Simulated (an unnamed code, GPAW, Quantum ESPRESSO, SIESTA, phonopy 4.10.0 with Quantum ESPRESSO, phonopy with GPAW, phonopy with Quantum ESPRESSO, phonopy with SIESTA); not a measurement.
**ScTa (Pm-3m): frozen phonons in the unit cell**

Is this structure of ScTa (Pm-3m) stable at the zone centre, and do the programs agree?

Program: Quantum ESPRESSO 7.5. Level of theory: DFT PBE, plane waves, GBRV ultrasoft pseudopotentials (first level). Results are calculated unless marked as measured.

The structure was built from a prototype and need not be the compound's stable phase.

## Step 1: The starting structure

The structure is cubic, space group Pm-3m (No. 221). Conventional cell: a = 3.444 Å, b = 3.444 Å, c = 3.444 Å, α = 90.00°, β = 90.00°, γ = 90.00°. Nearest to Sc lie 8 Ta at 2.98 Å. Nearest to Ta lie 8 Sc at 2.98 Å. Farther neighbours are not listed.

## Step 2: A first look

A cheap run with smearing and empty bands tells whether the crystal has a gap, which sets the smearing width and the k meshes later on.

This step: DFT PBE, scalar-relativistic, plane waves, PAW; PAW set soft_1 (unnamed code).

Contents of input.yaml:

```yaml
crystal:
  lattice:
    - [3.44400696, 0.0, 0.0]
    - [0.0, 3.44400696, 0.0]
    - [0.0, 0.0, 3.44400696]
  atoms:
    - { symbol: Sc, position: [0.0, 0.0, 0.0] }
    - { symbol: Ta, position: [0.5, 0.5, 0.5] }
kpoints:
  mp_grid: { grid: [6, 6, 6] }
hamiltonian:
  xc: pbe
  pseudopotentials: { kind: paw, paw: { folder: soft_1 } }
scf:
  occupations: { method: gaussian, width: 0.1 }
output:
  forces: true
  stress: true
  eigenvalues: true
```

Run with:

```sh
$ dft run input.yaml --threads 4 --pin off --max-ram 9216MiB --backend cpu --events-out ev --progress --plain --runs-dir out
```

Numbers of over 12 decimals in the logs are rounded to 6 here.

What it wrote:

```text
Engine: dft, aarch64-unknown-linux-gnu
Pseudopotentials: kind: paw
Pseudopotential: Sc, paw, valence charge 11, recommended cutoff 420 eV (normal), soft_1/Sc.paw
Pseudopotential: Ta, paw, valence charge 13, recommended cutoff 420 eV (normal), soft_1/Ta.paw
Functional definition: PBE
  parameter kappa = 0.804
  parameter beta = 0.066725
  exchange = pbe_x(kappa = kappa, mu = beta*pi^2/3)
  correlation = pbe_c(beta = beta)
Crystal: 2 atoms, lattice volume = 40.850 Å³
Basis set: ecut = 420 eV, 799 PW (Γ), exchange–correlation on 48×48×48 points (8 copies of the dense FFT grid, shifted against one another)
Bands: 16, of which v1, the nominal top of the filled ones, is band 12 counted from 1 (11 counted from 0)
Symmetry: 48 space group operations
Space group: Pm-3m (ITA 221), of the structure as read, at distance tolerance 3.4e-5 Å
k-points: 20 of 216
[...]
E_aug_tail   = 0.000135  (compensation charges beyond the density's cutoff)
  E_ewald      = -2199.599846
  E_smearing   = -0.019353  (= −TS)
  E_closure    = 0.000000  (closes the sum)
  Σ components = -12068.126471   (vs F -12068.126471, Δ=0.00e0)
--- Forces (eV/Å), atoms counted from 1 ---
  atom   1  Sc    -0.00000000    -0.00000000    -0.00000000
  atom   2  Ta     0.00000000    -0.00000000    -0.00000000
  max |Σ_I F_I| component: 4.38e-29 eV/Å
--- Stress (GPa, compression-positive) ---
       -0.980613      -0.000000       0.000000
        0.000000      -0.980613       0.000000
        0.000000       0.000000      -0.980613
  P = ⅓ Tr σ = -0.9806 GPa (-9.806 kbar)
--- Band table (eV; the first three rows and the last of 20) ---
  k-point 0: bands = [... 8 lower, 7.1996, 11.2444, 11.2444, 14.9861, 14.9861, 14.9861, 17.4283, 17.4283]
  k-point 1: bands = [... 8 lower, 7.6758, 11.5038, 11.5206, 14.8805, 14.8805, 15.1935, 16.8315, 17.6298]
  k-point 2: bands = [... 8 lower, 8.9180, 11.8330, 12.2232, 14.7236, 14.7236, 15.5085, 15.7717, 16.4634]
  k-point 19: bands = [... 8 lower, 12.4664, 12.4664, 12.4664, 13.7396, 13.7396, 13.7396, 17.7822, 17.7822]
[key lines of the parts left out:]
SCF converged after 6 iterations
Free energy (F): -12068.126471 eV
Fermi energy:    13.671005 eV
```

It took 1.3 s on 4 threads of Arm Neoverse V1, shared host; peak memory 0.35 GiB; 2 s of CPU time.

Worked out from the results:

```
pressure          : -0.9806 GPa
volume per atom   : 20.43 Å³
gap on the k-mesh : 0 eV
```

No gap opens on this mesh, so smearing is kept; the start stands at -0.98 GPa.

## Step 3: The level's own cell, Quantum ESPRESSO PBE

A level has its own equilibrium cell, which is sought here; levels that aren't relaxed below take the first one's cell. Plane waves with GBRV ultrasoft potentials: the basis doesn't move with the atoms and converges with the cutoff.

This step: DFT PBE, plane waves, GBRV ultrasoft pseudopotentials (Quantum ESPRESSO 7.5).

Contents of relax.py:

```python
import os
import numpy as np
from ase.io import read, write
from ase.calculators.espresso import Espresso, EspressoProfile
from ase.constraints import FixSymmetry
from ase.optimize import BFGS
from ase.filters import FrechetCellFilter

def calculator(label):
    return Espresso(profile=EspressoProfile(command='mpirun -n 4 pw.x -nk 4', pseudo_dir=os.path.abspath('pseudo')), directory=label,
                    pseudopotentials={'Sc': 'Sc.upf', 'Ta': 'Ta.upf'}, kpts=(12, 12, 12),
                    input_data=dict(ecutwfc=54.0, ecutrho=324.0, occupations='smearing', smearing='fd', degauss=0.00735, conv_thr=1e-10,
                                    mixing_beta=0.7, electron_maxstep=200, tprnfor=True, tstress=True))

atoms = read('POSCAR')
atoms.set_constraint(FixSymmetry(atoms, symprec=1e-3))
atoms.calc = calculator('relax')
opt = BFGS(FrechetCellFilter(atoms), trajectory='relax.traj')
if not opt.run(fmax=0.002, steps=80):
    raise RuntimeError('relaxation not converged')
print('cell', atoms.cell.cellpar().round(4), 'volume per atom', round(atoms.get_volume() / len(atoms), 4))
```

Contents of POSCAR:

```
Sc Ta
 1.0000000000000000
     3.4440069599999998    0.0000000000000000    0.0000000000000000
     0.0000000000000000    3.4440069599999998    0.0000000000000000
     0.0000000000000000    0.0000000000000000    3.4440069599999998
 Sc  Ta 
   1   1
Direct
  0.0000000000000000  0.0000000000000000  0.0000000000000000
  0.5000000000000000  0.5000000000000000  0.5000000000000000
```

Run with:

```sh
$ python relax.py
```

What it wrote:

```text
[clock times left out]
Step          Energy          fmax
BFGS:    0    -3212.886189        0.133974
BFGS:    1    -3212.886811        0.096752
BFGS:    2    -3212.887437        0.000650
cell [ 3.4322  3.4322  3.4322 90.     90.     90.    ] volume per atom 20.215
```

Step by step:

```tsv
step	energy less that of the first step (eV)	volume (Å³)
1	0.0000	40.85
2	-0.0006	40.73
3	-0.0012	40.43
```

```tsv
conventional cell, symmetrised	before	after	change
a (Å)	3.444	3.432	-0.3 %
b (Å)	3.444	3.432	-0.3 %
c (Å)	3.444	3.432	-0.3 %
volume (Å³/atom)	20.43	20.22	-1.0 %
```

Final coordinates:

```cif
data_structure
_symmetry_space_group_name_H-M 'P 1'
_symmetry_Int_Tables_number 1
_cell_length_a 3.4322
_cell_length_b 3.4322
_cell_length_c 3.4322
_cell_angle_alpha 90.000
_cell_angle_beta 90.000
_cell_angle_gamma 90.000
_cell_volume 40.43
loop_
_atom_site_label
_atom_site_type_symbol
_atom_site_fract_x
_atom_site_fract_y
_atom_site_fract_z
_atom_site_occupancy
Sc1 Sc 0.00000 0.00000 0.00000 1
Ta2 Ta 0.50000 0.50000 0.50000 1
```

Numbers from this step:

- volume per atom: 20.22 Å³

The cutoff is raised for this step, since the stress converges more slowly than the forces and a low one would shrink the cell.

## Step 4: Forces on displaced atoms, Quantum ESPRESSO PBE (own cell)

At the zone centre all cells move alike, so single atoms of the unit cell are moved, by 0.03 Å along the few directions that symmetry leaves unlike.

Contents of forces.py:

```python
import os
import numpy as np
from ase.io import read, write
from ase.calculators.espresso import Espresso, EspressoProfile
from glob import glob

def calculator(label):
    return Espresso(profile=EspressoProfile(command='mpirun -n 4 pw.x -nk 4', pseudo_dir=os.path.abspath('pseudo')), directory=label,
                    pseudopotentials={'Sc': 'Sc.upf', 'Ta': 'Ta.upf'}, kpts=(12, 12, 12),
                    input_data=dict(ecutwfc=40.0, ecutrho=240.0, occupations='smearing', smearing='fd', degauss=0.00735, conv_thr=1e-10,
                                    mixing_beta=0.7, electron_maxstep=200, tprnfor=True, tstress=False))

forces = []
for name in sorted(glob('POSCAR-*')):
    atoms = read(name, format='vasp')
    atoms.calc = calculator(name.replace('POSCAR', 'disp'))
    forces.append(atoms.get_forces())
    print(name, 'energy', round(atoms.get_potential_energy(), 6), 'eV  largest force', round(float(abs(forces[-1]).max()), 5), 'eV/A', flush=True)
np.save('forces.npy', np.array(forces))
```

Contents of POSCAR:

```
Sc Ta
 1.0000000000000000
     3.4321648999999987    0.0000000000000000    0.0000000000000000
     0.0000000000000000    3.4321648999999987    0.0000000000000000
     0.0000000000000000    0.0000000000000000    3.4321648999999987
 Sc  Ta 
   1   1
Direct
  0.0000000000000000  0.0000000000000000  0.0000000000000000
  0.5000000000000000  0.5000000000000000  0.5000000000000000
```

Contents of displace.py:

```python
import phonopy
from phonopy.interface.calculator import read_crystal_structure, write_supercells_with_displacements

cell, info = read_crystal_structure('POSCAR', interface_mode='vasp')
ph = phonopy.Phonopy(cell, supercell_matrix=[1, 1, 1], primitive_matrix='P')
ph.generate_displacements(distance=0.03)
write_supercells_with_displacements('vasp', ph.supercell, ph.supercells_with_displacements)
ph.save('phonopy_disp.yaml')
print(len(ph.supercells_with_displacements), 'displaced supercells of', len(ph.supercell), 'atoms')
```

Run with:

```sh
$ python displace.py
$ python forces.py
```

What it wrote:

```text
POSCAR-001 energy -3212.838099 eV  largest force 0.17013 eV/A
POSCAR-002 energy -3212.838101 eV  largest force 0.17009 eV/A
```

Hardware: 4 MPI ranks.

The largest force component is 0.17 eV/Å. The forces are taken at 40 Ry, well under the cutoff of the relaxation, so they carry a larger basis error.

## Step 5: Force constants by phonopy, Quantum ESPRESSO PBE (own cell)

Forces over shifts give the constants, symmetry fills in the rest, and the drift of the forces is removed so that the acoustic modes vanish at Γ.

Contents of phonons.py:

```python
import numpy as np
import phonopy

ph = phonopy.load('phonopy_disp.yaml', produce_fc=False, is_nac=False)
f = np.load('forces.npy')
ph.forces = f - f.mean(axis=1, keepdims=True)
ph.produce_force_constants()
ph.symmetrize_force_constants()
ph.run_qpoints([[0, 0, 0]])
print('THz', np.round(ph.qpoints.frequencies[0], 3))
ph.set_irreps([0, 0, 0], degeneracy_tolerance=0.05)
ph.show_irreps()
```

Run with:

```sh
$ python phonons.py
```

What it wrote:

```text
THz [-0.    -0.     0.     6.204  6.204  6.204]

-------------------------------
  Irreducible representations
-------------------------------
q-point: [0. 0. 0.]
Point group: m-3m
Point group at q-point: m-3m

Original rotation matrices:

     1         2         3         4         5         6
 --------  --------  --------  --------  --------  --------
  1  0  0  -1  0  0   0 -1  0   0  1  0  -1  0  0   1  0  0
  0  1  0   0 -1  0   1  0  0  -1  0  0   0 -1  0   0  1  0
  0  0  1   0  0 -1   0  0  1   0  0 -1   0  0  1   0  0 -1

     7         8         9        10        11        12
 --------  --------  --------  --------  --------  --------
  0  1  0   0 -1  0   1  0  0  -1  0  0   0 -1  0   0  1  0
 -1  0  0   1  0  0   0 -1  0   0  1  0  -1  0  0   1  0  0
  0  0  1   0  0 -1   0  0 -1   0  0  1   0  0 -1   0  0  1

    13        14        15        16        17        18
 --------  --------  --------  --------  --------  --------
 -1  0  0   1  0  0   0  1  0   0 -1  0   0  0  1   0  0 -1
  0  1  0   0 -1  0   1  0  0  -1  0  0   1  0  0  -1  0  0
  0  0 -1   0  0  1   0  0 -1   0  0  1   0  1  0   0 -1  0

    19        20        21        22        23        24
 --------  --------  --------  --------  --------  --------
  0  0  1   0  0 -1   0  0  1   0  0 -1   0  0  1   0  0 -1
  0 -1  0   0  1  0  -1  0  0   1  0  0   0  1  0   0 -1  0
  1  0  0  -1  0  0   0 -1  0   0  1  0  -1  0  0   1  0  0

    25        26        27        28        29        30
 --------  --------  --------  --------  --------  --------
  0  0 -1   0  0  1   0  0 -1   0  0  1   0  0 -1   0  0  1
  1  0  0  -1  0  0   0 -1  0   0  1  0  -1  0  0   1  0  0
  0 -1  0   0  1  0  -1  0  0   1  0  0   0  1  0   0 -1  0

    31        32        33        34        35        36
 --------  --------  --------  --------  --------  --------
  0  0 -1   0  0  1   0  1  0   0 -1  0   1  0  0  -1  0  0
[...]
37        38        39        40        41        42
 --------  --------  --------  --------  --------  --------
[...]
43        44        45        46        47        48
 --------  --------  --------  --------  --------  --------
[...]
Transformation matrix:

 1.000  0.000  0.000
 0.000  1.000  0.000
 0.000  0.000  1.000

Rotation matrices after transformation matrix:

     E         i        C4        S4       C4^2       sgh
 --------  --------  --------  --------  --------  --------
[...]
C4        S4       C4^2       sgh       C2        sgd
 --------  --------  --------  --------  --------  --------
[...]
C4^2       sgh       C2        sgd       C3        S6
 --------  --------  --------  --------  --------  --------
[...]
C2        sgd       C3        S6        C4        S4
 --------  --------  --------  --------  --------  --------
[...]
C3        S6        C2        sgd       C3        S6
 --------  --------  --------  --------  --------  --------
[...]
C4        S4        C3        S6        C4        S4
 --------  --------  --------  --------  --------  --------
[...]
0  1  0   0 -1  0   0  0  1   0  0 -1   0  0  1   0  0 -1
  1  0  0  -1  0  0   1  0  0  -1  0  0   0 -1  0   0  1  0

    C3        S6        C2        sgd       C3        S6
 --------  --------  --------  --------  --------  --------
  0 -1  0   0  1  0  -1  0  0   1  0  0   0 -1  0   0  1  0
  0  0  1   0  0 -1   0  0  1   0  0 -1   0  0 -1   0  0  1
 -1  0  0   1  0  0   0  1  0   0 -1  0   1  0  0  -1  0  0

    C2        sgd       C3        S6        C4        S4
 --------  --------  --------  --------  --------  --------
 -1  0  0   1  0  0   0  1  0   0 -1  0   1  0  0  -1  0  0
  0  0 -1   0  0  1   0  0 -1   0  0  1   0  0 -1   0  0  1
  0 -1  0   0  1  0  -1  0  0   1  0  0   0  1  0   0 -1  0

Character table:

  1 (  -0.000): T1u
    ( 3,   0.0) ( 3, 180.0) ( 1,   0.0) ( 1, 180.0) ( 1, 180.0) ( 1,   0.0)
    ( 1,   0.0) ( 1, 180.0) ( 1, 180.0) ( 1,   0.0) ( 1, 180.0) ( 1,   0.0)
    ( 1, 180.0) ( 1,   0.0) ( 1, 180.0) ( 1,   0.0) ( 0,   0.0) ( 0,   0.0)
    ( 1, 180.0) ( 1,   0.0) ( 0,   0.0) ( 0,   0.0) ( 1,   0.0) ( 1, 180.0)
    ( 0,   0.0) ( 0,   0.0) ( 1, 180.0) ( 1,   0.0) ( 0,   0.0) ( 0,   0.0)
    ( 1,   0.0) ( 1, 180.0) ( 0,   0.0) ( 0,   0.0) ( 1,   0.0) ( 1, 180.0)
    ( 0,   0.0) ( 0,   0.0) ( 1, 180.0) ( 1,   0.0) ( 0,   0.0) ( 0,   0.0)
    ( 1, 180.0) ( 1,   0.0) ( 0,   0.0) ( 0,   0.0) ( 1,   0.0) ( 1, 180.0)

  4 (   6.204): T1u
    ( 3,   0.0) ( 3, 180.0) ( 1,   0.0) ( 1, 180.0) ( 1, 180.0) ( 1,   0.0)
    ( 1,   0.0) ( 1, 180.0) ( 1, 180.0) ( 1,   0.0) ( 1, 180.0) ( 1,   0.0)
    ( 1, 180.0) ( 1,   0.0) ( 1, 180.0) ( 1,   0.0) ( 0,   0.0) ( 0,   0.0)
    ( 1, 180.0) ( 1,   0.0) ( 0,   0.0) ( 0,   0.0) ( 1,   0.0) ( 1, 180.0)
    ( 0,   0.0) ( 0,   0.0) ( 1, 180.0) ( 1,   0.0) ( 0,   0.0) ( 0,   0.0)
    ( 1,   0.0) ( 1, 180.0) ( 0,   0.0) ( 0,   0.0) ( 1,   0.0) ( 1, 180.0)
    ( 0,   0.0) ( 0,   0.0) ( 1, 180.0) ( 1,   0.0) ( 0,   0.0) ( 0,   0.0)
    ( 1, 180.0) ( 1,   0.0) ( 0,   0.0) ( 0,   0.0) ( 1,   0.0) ( 1, 180.0)
```

Numbers from this step:

```yaml
highest_optical_zone_centre_mode_no_lo_to_term: 206.9 cm⁻¹
lowest_optical_zone_centre_mode: 206.9 cm⁻¹
```

No LO-TO term; unit eigenvectors of the mass-weighted matrix. Modes at Γ, with each element's share of the kinetic energy:

```tsv
mode	frequency (cm⁻¹)	symmetry	Sc %	Ta %
1	0.0	T1u	20	80
2	0.0	T1u	20	80
3	0.0	T1u	20	80
4	206.9	T1u	80	20
5	206.9	T1u	80	20
6	206.9	T1u	80	20
```

Displacements in mode 5 (206.9 cm⁻¹), the largest set to 1:
```
Sc1  0.00  0.00  1.00
Ta2  0.00  0.00 -0.25
```

The lowest optical mode at Γ lies at 207 cm⁻¹.

## Step 6: Displaced cells, GPAW PBE

Plane waves don't move with the atoms and converge with the cutoff; the PAW setups add fixed atomic parts.

This step: DFT PBE, scalar-relativistic, plane waves, GPAW PAW setups (GPAW 26.7.0).

Contents of forces.py:

```python
import os
import numpy as np
from ase.io import read, write
from gpaw import GPAW, PW, FermiDirac
from glob import glob
from ase.parallel import parprint, world

def calculator(label):
    return GPAW(mode=PW(600), xc='PBE', kpts={'size': (12, 12, 12), 'gamma': True}, occupations=FermiDirac(0.1),
                convergence={'forces': 1e-4, 'density': 1e-7}, maxiter=200, txt=label + '.txt')

forces = []
for name in sorted(glob('POSCAR-*')):
    atoms = read(name, format='vasp')
    atoms.calc = calculator(name.replace('POSCAR', 'disp'))
    forces.append(atoms.get_forces())
    parprint(name, 'energy', round(atoms.get_potential_energy(), 6), 'eV  largest force', round(float(abs(forces[-1]).max()), 5), 'eV/A', flush=True)
if world.rank == 0:
    np.save('forces.npy', np.array(forces))
```

POSCAR is that of step 4.

displace.py is that of step 4.

Run with:

```sh
$ python displace.py
$ mpirun -n 4 gpaw python forces.py
```

What it wrote:

```text
POSCAR-001 energy -13.620761 eV  largest force 0.17008 eV/A
POSCAR-002 energy -13.620761 eV  largest force 0.17008 eV/A
```

Numbers from this step:

| Item | Value |
| --- | --- |
| net force left over, by displaced cell | 0, 0 eV/Å |

The largest force component is 0.17 eV/Å.

(Part 1 of 2 ends here.)

[Host names and launcher messages were left out of these logs when they were recorded.]

[Logs are printed without paths, hosts, clocks, repeated set-up lines and the standing remarks that a program may print on its own settings, such as how far it seeks lower states.]

[Hosts, paths, dates, database ids (printed as entryN), source tags and the programs' standing remarks are cut or masked in the printed files.]
